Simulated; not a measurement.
# Levels of theory for the phonons of CsHfI3 (built on the sites of a database entry of CsSnBr3), part 3 of 3

Which level is worth its cost for the vibrations of CsHfI3 (built on the sites of a database entry of CsSnBr3)?

DFT PBEsol, scalar-relativistic, plane waves, PAW (the session's first sound run).

So far, highest optical mode at the zone centre (no LO-TO term) (cm⁻¹): step 5 (phonons at this level, cutoff 420 eV, task phonons by …, PBEsol, PAW) 166; step 7 (LDA, PAW, cell volume -4.0 %) 179; step 9 (PBE, PAW, cell volume +7.7 %) 143.

The structure was built from a prototype and need not be the compound's stable phase.

### Step 11. Phonons at this level, cutoff 500 eV, task phonons by finite displacements

Level of this step: DFT r2SCAN+rVV10, scalar-relativistic, plane waves, PAW.

Phonons at this level's own cell. They come from finite displacements.

input.yaml reads:

```yaml
crystal:
  lattice:
    - [5.744572862, 0.0, 0.0]
    - [0.0, 5.744572862, 0.0]
    - [0.0, 0.0, 5.744572862]
  atoms:
    - { symbol: Cs, position: [0.0, 0.0, 0.0] }
    - { symbol: Hf, position: [0.5, 0.5, 0.5] }
    - { symbol: I, position: [0.5, 0.0, 0.5] }
    - { symbol: I, position: [0.5, 0.5, 0.0] }
    - { symbol: I, position: [0.0, 0.5, 0.5] }
kpoints:
  mp_grid: { grid: [6, 6, 6] }
hamiltonian:
  xc: r2scan
  dispersion: rvv10
scf:
  occupations: { method: methfessel_paxton, width: 0.2 }
output:
  eigenvalues: true
phonons:
  method: fd
  supercell: [1, 1, 1]
```

Started as:

```sh
dft run input.yaml --threads 8 --pin off --max-ram 14336MiB --backend cpu --events-out ev --progress --plain --runs-dir out
```

Numbers of over 12 decimals in the logs are rounded to 6 here.

Log:

```text
[...]
Crystal: 5 atoms, lattice volume = 189.572 Å³
Basis set: ecut = 500 eV, 4801 PW (Γ), exchange–correlation on 240×240×240 points (125 copies of the dense FFT grid, shifted against one another)
Bands: 52, of which v1, the nominal top of the filled ones, is band 43 counted from 1 (42 counted from 0)
Symmetry: 48 space group operations
k-points: 20 of 216
[...]
rVV10 density: all electrons in the spheres
[...]
largest difference from the sums on the solved wave vectors: F 7.03e-1 eV, S 9.61e-4 and C_V 2.58e-4 eV/K
  zero-point energy: 0.067026 eV/cell   skipped modes (ω ≤ 0): 3   left out of the sums: 1.50e-4 of the cell's modes: C_V's classical limit lies that fraction below 3 k_B per atom; for a crystal, a wire or a layer, F and S can be off by more, and a phonons.interpolated_qmesh denser along its periods is the remedy for the sampling
[key lines of the parts left out:]
SCF converged after 2 iterations
Free energy (F): -43996.117194 eV
Fermi energy:    10.002233 eV
```

Run time: 56 s. Hardware: 8 threads of Arm Neoverse V2, shared host; peak memory 1.9 GiB; 7.2 min of CPU time.

Patterns of degenerate modes are one choice out of their space. Modes at Γ, with each element's share of the kinetic energy:

```csv
mode,frequency (cm⁻¹),symmetry,Cs %,Hf %,I %
1,0.0,acoustic,19,26,55
2,0.0,acoustic,19,26,55
3,0.0,acoustic,19,26,55
4,39.1,T1u,61,25,14
5,39.1,T1u,61,25,14
6,39.1,T1u,61,25,14
7,46.5,T2u,0,0,100
8,46.5,T2u,0,0,100
9,46.5,T2u,0,0,100
10,64.0,T1u,19,15,66
11,64.0,T1u,19,15,66
12,64.0,T1u,19,15,66
13,166.8,T1u,0,34,66
14,166.8,T1u,0,34,66
15,166.8,T1u,0,34,66
```

The highest optical mode at the zone centre (no LO-TO term) is 166.8 cm⁻¹, +0.3 cm⁻¹ against the base run, at a volume +2.0 % from the base. Acoustic zeros apart, the lowest mode solved is real, 39.1 cm⁻¹.

### Step 12. Relaxation at the next level, cutoff 500 eV, level r2SCAN, PAW

The meta-GGA r2SCAN uses the kinetic energy density and often gives cells nearer experiment than a GGA. The cell is relaxed at this level first, starting from the base cell; the level goes from PBEsol, PAW to r2SCAN, PAW, with a cutoff of 500 eV.

This step: DFT r2SCAN, scalar-relativistic, plane waves, PAW.

input.yaml reads:

```yaml
crystal:
  lattice:
    - [5.7059531199, 0.0, 0.0]
    - [0.0, 5.7059531199, 0.0]
    - [0.0, 0.0, 5.7059531199]
  atoms:
    - { symbol: Cs, position: [0.0, 0.0, 0.0] }
    - { symbol: Hf, position: [0.5, 0.5, 0.5] }
    - { symbol: I, position: [0.5, 0.0, 0.5] }
    - { symbol: I, position: [0.5, 0.5, 0.0] }
    - { symbol: I, position: [0.0, 0.5, 0.5] }
kpoints:
  mp_grid: { grid: [6, 6, 6] }
hamiltonian:
  xc: r2scan
scf:
  occupations: { method: methfessel_paxton, width: 0.2 }
output:
  forces: true
  stress: true
  eigenvalues: true
  write_density: true
  write_potential: true
  elf: true
  volumetric_format: npy
relax:
  adjacent_minimum: "off"
  f_tol: 0.001
  max_steps: 60
  cell: { stress_tol: 0.01 }
```

Log:

```text
[...]
Crystal: 5 atoms, lattice volume = 185.774 Å³
Basis set: ecut = 500 eV, 4729 PW (Γ), exchange–correlation on 180×180×180 points (64 copies of the dense FFT grid, shifted against one another)
Bands: 52, of which v1, the nominal top of the filled ones, is band 43 counted from 1 (42 counted from 0)
Symmetry: 48 space group operations
[...]
k-points: 20 of 216
[...]
--- Relaxed structure (4 steps of the walk, 4 accepted, 1 SCFs on fresh bases) ---
[...]
cell:  # Å, volume = 194.4067 Å³
    - [5.793003, 0, 0]
    - [0, 5.793003, 0]
    - [0, 0, 5.793003]
  atoms:
    - { symbol: Cs, position: [0, 0, 0] }
    - { symbol: Hf, position: [0.5, 0.5, 0.5] }
    - { symbol: I, position: [0.5, 0, 0.5] }
    - { symbol: I, position: [0.5, 0.5, 0] }
    - { symbol: I, position: [0, 0.5, 0.5] }
[key lines of the parts left out:]
SCF converged after 8 iterations
Free energy (F): -44007.398534 eV
Fermi energy:    9.711345 eV
P = ⅓ Tr σ = 0.0028 GPa (0.028 kbar)
```

It took 21 s on 8 threads; peak memory 1.4 GiB; 2.6 min of CPU time.

The steps of the relaxation:

```csv
step,energy less that of the first step (eV),largest force component (eV/Å),pressure (GPa),volume (Å³)
1,0.0000,0.0000,1.61,185.77
2,-0.0401,0.0000,0.13,193.63
3,-0.0403,0.0000,0.01,194.33
4,-0.0403,0.0000,0.00,194.41
5*,-0.0413,0.0000,0.00,194.41
```

Relaxation steps marked * repeat the geometry before them on a plane-wave basis chosen anew for their cell, so energy and pressure can jump there.

Forces are held to the 48 operations that the run works with; a distortion that breaks them can't arise in this run.

```csv
"conventional cell, symmetrised",before,after,change
a (Å),5.706,5.793,+1.5 %
b (Å),5.706,5.793,+1.5 %
c (Å),5.706,5.793,+1.5 %
volume (Å³/atom),37.15,38.88,+4.6 %
```

Final coordinates:

```cif
data_structure
_symmetry_space_group_name_H-M 'P 1'
_symmetry_Int_Tables_number 1
_cell_length_a 5.7930
_cell_length_b 5.7930
_cell_length_c 5.7930
_cell_angle_alpha 90.000
_cell_angle_beta 90.000
_cell_angle_gamma 90.000
_cell_volume 194.41
loop_
_atom_site_label
_atom_site_type_symbol
_atom_site_fract_x
_atom_site_fract_y
_atom_site_fract_z
_atom_site_occupancy
Cs1 Cs 0.00000 0.00000 0.00000 1
Hf2 Hf 0.50000 0.50000 0.50000 1
I3 I 0.50000 0.00000 0.50000 1
I4 I 0.50000 0.50000 0.00000 1
I5 I 0.00000 0.50000 0.50000 1
```

The volume is 38.88 Å³/atom, +4.6 % against the base level.

### Step 13. Phonons at this level, cutoff 500 eV, task phonons by linear response

Phonons at this level's own cell.

input.yaml, the sections that differ from step 12:

```yaml
crystal:
  lattice:
    - [5.7930028155, 0.0, 0.0]
    - [0.0, 5.7930028155, 0.0]
    - [0.0, 0.0, 5.7930028155]
  atoms:
    - { symbol: Cs, position: [0.0, 0.0, 0.0] }
    - { symbol: Hf, position: [0.5, 0.5, 0.5] }
    - { symbol: I, position: [0.5, 0.0, 0.5] }
    - { symbol: I, position: [0.5, 0.5, 0.0] }
    - { symbol: I, position: [0.0, 0.5, 0.5] }
output:
  eigenvalues: true
phonons:
  method: dfpt
# kpoints, hamiltonian, scf: as in step 12
# relax: removed
```

Log:

```text
[...]
Crystal: 5 atoms, lattice volume = 194.407 Å³
Basis set: ecut = 500 eV, 4945 PW (Γ), exchange–correlation on 270×270×270 points (216 copies of the dense FFT grid, shifted against one another)
Bands: 52, of which v1, the nominal top of the filled ones, is band 43 counted from 1 (42 counted from 0)
Symmetry: 48 space group operations
k-points: 80 of 216 (irreducible under 2 space group operations, time reversal used)
[...]
k-point 1: bands = [... 39 lower, 5.2685, 5.6075, 5.6075, 8.6109, 8.9634, 8.9634, 9.8330, 10.2814, ... 5 higher]
  k-point 2: bands = [... 39 lower, 4.9593, 5.4787, 5.4787, 8.6558, 9.7187, 9.7187, 9.9415, 10.3079, ... 5 higher]
  k-point 79: bands = [... 39 lower, 6.0778, 6.0778, 6.0778, 10.7432, 10.7432, 10.7432, 11.4166, 11.7209, ... 5 higher]
[...]
ASR residual: 4.031e-4 → 0.000e0 eV/Å²; symmetrization residual: 9.444e-5 eV/Å²
  ASR residual per site (eV/Å²): 3.26e-4 4.03e-4 1.75e-4 1.75e-4 1.75e-4
[...]
[key lines of the parts left out:]
SCF converged after 11 iterations
Free energy (F): -44007.398533 eV
Fermi energy:    9.711347 eV
```

It took 4.8 min on 8 threads; peak memory 7.4 GiB; 38 min of CPU time.

Patterns of degenerate modes are one choice out of their space. Modes at Γ, with each element's share of the kinetic energy:

```csv
mode,frequency (cm⁻¹),symmetry,Cs %,Hf %,I %
1,0.0,acoustic,19,26,55
2,0.0,acoustic,19,26,55
3,0.0,acoustic,19,26,55
4,37.3,T1u,67,22,12
5,37.3,T1u,67,22,12
6,37.3,T1u,67,22,12
7,45.4,T2u,0,0,100
8,45.4,T2u,0,0,100
9,45.4,T2u,0,0,100
10,62.2,T1u,14,19,67
11,62.2,T1u,14,19,67
12,62.2,T1u,14,19,67
13,156.0,T1u,0,34,66
14,156.0,T1u,0,34,66
15,156.0,T1u,0,34,66
```

The highest optical mode at the zone centre (no LO-TO term) is 156.0 cm⁻¹, -10.4 cm⁻¹ against the base run, at a volume +4.6 % from the base. Acoustic zeros apart, the lowest mode solved is real, 37.3 cm⁻¹.

### Step 14. Relaxation at the next level, cutoff 952.399 eV, level BLYP, NC

BLYP is a GGA built for molecules and tends to give solids large cells. Norm-conserving potentials are used, which need a higher cutoff. The cell is relaxed at this level first, starting from the base cell; the level goes from PBEsol, PAW to BLYP, NC, with a cutoff of 952 eV. More than one thing changes, so a shift can't be laid on one alone.

This step: DFT BLYP, scalar-relativistic, plane waves, norm-conserving pseudopotentials.

input.yaml, as its differences from that of step 13:

```diff
@@ -2,5 +2,5 @@
   lattice:
-    - [5.7930028155, 0.0, 0.0]
-    - [0.0, 5.7930028155, 0.0]
-    - [0.0, 0.0, 5.7930028155]
+    - [5.7059531199, 0.0, 0.0]
+    - [0.0, 5.7059531199, 0.0]
+    - [0.0, 0.0, 5.7059531199]
   atoms:
@@ -14,3 +14,4 @@
 hamiltonian:
-  xc: r2scan
+  xc: blyp
+  pseudopotentials: { kind: nc }
 scf:
@@ -18,4 +19,9 @@
 output:
+  forces: true
+  stress: true
   eigenvalues: true
-phonons:
-  method: dfpt
+relax:
+  adjacent_minimum: "off"
+  f_tol: 0.001
+  max_steps: 60
+  cell: { stress_tol: 0.01 }
```

Log:

```text
[...]
Crystal: 5 atoms, lattice volume = 185.774 Å³
Basis set: ecut = 952.398519 eV, 12533 PW (Γ), exchange–correlation on 120×120×120 points (8 copies of the dense FFT grid, shifted against one another)
Bands: 26, of which v1, the nominal top of the filled ones, is band 21 counted from 1 (20 counted from 0)
Symmetry: 48 space group operations
[...]
k-points: 20 of 216
[...]
--- Relaxed structure (6 steps of the walk, 6 accepted, 2 SCFs on fresh bases) ---
[...]
cell:  # Å, volume = 221.2994 Å³
    - [6.048673, 0, 0]
    - [0, 6.048673, 0]
    - [0, 0, 6.048673]
  atoms:
    - { symbol: Cs, position: [0, 0, 0] }
    - { symbol: Hf, position: [0.500000, 0.500000, 0.500000] }
    - { symbol: I, position: [0.500000, 0, 0.500000] }
    - { symbol: I, position: [0.500000, 0.500000, 0] }
    - { symbol: I, position: [0, 0.500000, 0.500000] }
[key lines of the parts left out:]
SCF converged after 5 iterations
Free energy (F): -3216.799975 eV
Fermi energy:    6.772001 eV
P = ⅓ Tr σ = 0.0024 GPa (0.024 kbar)
```

Elapsed: 32 s, on 8 threads; peak memory 1.7 GiB; 4.1 min of CPU time.

The volume is 44.26 Å³/atom, +19.1 % against the base level.

### Step 15. Phonons at this level, cutoff 952.399 eV, task phonons by linear response

Phonons at this level's own cell.

input.yaml, the sections that differ from step 14:

```yaml
crystal:
  lattice:
    - [6.0486729393, 0.0, 0.0]
    - [0.0, 6.0486729393, 0.0]
    - [0.0, 0.0, 6.0486729393]
  atoms:
    - { symbol: Cs, position: [0.0, 0.0, 0.0] }
    - { symbol: Hf, position: [0.5, 0.5, 0.5] }
    - { symbol: I, position: [0.5, 0.0, 0.5] }
    - { symbol: I, position: [0.5, 0.5, 0.0] }
    - { symbol: I, position: [0.0, 0.5, 0.5] }
output:
  eigenvalues: true
phonons:
  method: dfpt
# kpoints, hamiltonian, scf: as in step 14
# relax: removed
```

Log:

```text
[...]
Crystal: 5 atoms, lattice volume = 221.299 Å³
Basis set: ecut = 952.398519 eV, 14771 PW (Γ), exchange–correlation on 128×128×128 points (8 copies of the dense FFT grid, shifted against one another)
Bands: 26, of which v1, the nominal top of the filled ones, is band 21 counted from 1 (20 counted from 0)
Symmetry: 48 space group operations
k-points: 64 of 216 (irreducible under 8 space group operations)
[...]
k-point 1: bands = [... 17 lower, 2.9287, 3.2267, 3.2267, 6.0755, 6.3286, 6.3286, 6.3537, 7.1401, ... 6 higher]
  k-point 2: bands = [... 17 lower, 2.7961, 3.1402, 3.1402, 6.1067, 6.5310, 6.8702, 6.8702, 7.1454, ... 6 higher]
  k-point 63: bands = [... 17 lower, 3.6277, 3.6277, 3.6277, 7.6429, 7.6429, 7.6429, 8.4210, 8.7126, ... 6 higher]
[...]
ASR residual: 1.007e-4 → 0.000e0 eV/Å²; symmetrization residual: 1.378e-5 eV/Å²
  ASR residual per site (eV/Å²): 1.01e-4 2.08e-5 2.55e-5 2.55e-5 2.55e-5
[...]
[key lines of the parts left out:]
SCF converged after 12 iterations
Free energy (F): -3216.799975 eV
Fermi energy:    6.772000 eV
```

Elapsed: 87 s, on 8 threads; peak memory 6.2 GiB.

The highest optical mode at the zone centre (no LO-TO term) is 111.6 cm⁻¹, -54.9 cm⁻¹ against the base run, at a volume +19.1 % from the base. Acoustic zeros apart, the lowest mode solved is real, 28.0 cm⁻¹.

### Step 16. Comparing the runs

Times are for 8 threads of Arm Neoverse V2, shared host. The runs compared:

```csv
no.,level,highest optical mode at the zone centre (no LO-TO term) (cm⁻¹),volume per atom (Å³),lowest optical zone-centre mode (cm⁻¹),time,memory (GiB)
1,"PBEsol, PAW",166.4,37.15,32.18,46 s,2.5
2,"LDA, PAW",179.1,35.68,34.28,44 s,2.4
3,"PBE, PAW",142.6,40.01,31.3,48 s,2.7
4,"r2SCAN+rVV10, PAW",166.8,37.91,39.15,56 s,1.9
5,"r2SCAN, PAW",156.0,38.88,37.28,4.8 min,7.4
6,"BLYP, NC",111.6,44.26,27.99,87 s,6.2
```

### Step 17. The ladder

All rungs together, with their cost.

Cost is the CPU time of the rung's last relaxation and its phonon run, which differ in method or in what they compute, so the costs are not like for like. Ladder, by row:

```csv
level,volume (Å³/atom),gap on mesh (eV),highest optical mode at Γ (cm⁻¹),"lowest solved mode, acoustic zeros apart (cm⁻¹)",highest frequency (cm⁻¹),zero-point energy (eV/cell),mean ε∞,core-minutes
"PBEsol, PAW",37.16,0,166.4,32.2,–,–,–,6.7
"LDA, PAW",35.68,0,179.1,34.3,–,–,–,6.6
"PBE, PAW",40.01,0,142.6,31.3,–,–,–,7.3
"r2SCAN+rVV10, PAW",37.91,0,166.8,39.1,–,–,–,9.7
"r2SCAN, PAW",38.88,0,156,37.3,–,–,–,40.3
"BLYP, NC",44.26,0,111.6,28,–,–,–,15.2
```

### Step 18. Outcome

```
highest optical mode at the zone centre (no LO-TO term), PBEsol, PAW       : 166 cm⁻¹
highest optical mode at the zone centre (no LO-TO term), LDA, PAW          : 179 cm⁻¹
highest optical mode at the zone centre (no LO-TO term), PBE, PAW          : 143 cm⁻¹
highest optical mode at the zone centre (no LO-TO term), r2SCAN+rVV10, PAW : 167 cm⁻¹
highest optical mode at the zone centre (no LO-TO term), r2SCAN, PAW       : 156 cm⁻¹
highest optical mode at the zone centre (no LO-TO term), BLYP, NC          : 112 cm⁻¹
```

In words: Across the rungs the highest optical mode at the zone centre (no LO-TO term) spans 112 cm⁻¹ (BLYP, NC) to 179 cm⁻¹ (LDA, PAW), a spread of 40.6 % of the base value, while the cell spans 35.68 (LDA, PAW) to 44.26 Å³/atom (BLYP, NC). The phonon runs cost from 5.5 min (LDA, PAW) to 38 min (r2SCAN, PAW) of CPU time. The rungs differ in method, mesh or in what they compute (field response, Raman tensors), so these times are not like for like. The lowest optical mode at Γ spans 28 cm⁻¹ (BLYP, NC) to 39 cm⁻¹ (r2SCAN+rVV10, PAW). With no gap, or one that is small against the smearing, the frequencies hang on the k mesh and the smearing, most of all near Kohn anomalies. Spin-orbit coupling is left out, which can matter for the heavy elements here. The starting cell was built on a prototype and not taken from a measurement, so the phase need not exist. These are harmonic frequencies at zero temperature: anharmonic shifts, linewidths and thermal expansion are left out.

[Logs are printed without paths, hosts, clocks, repeated set-up lines and the standing remarks that a program may print on its own settings, such as how far it seeks lower states.]

[Hosts, paths, dates, database ids (printed as entryN), source tags and the programs' standing remarks are cut or masked in the printed files.]
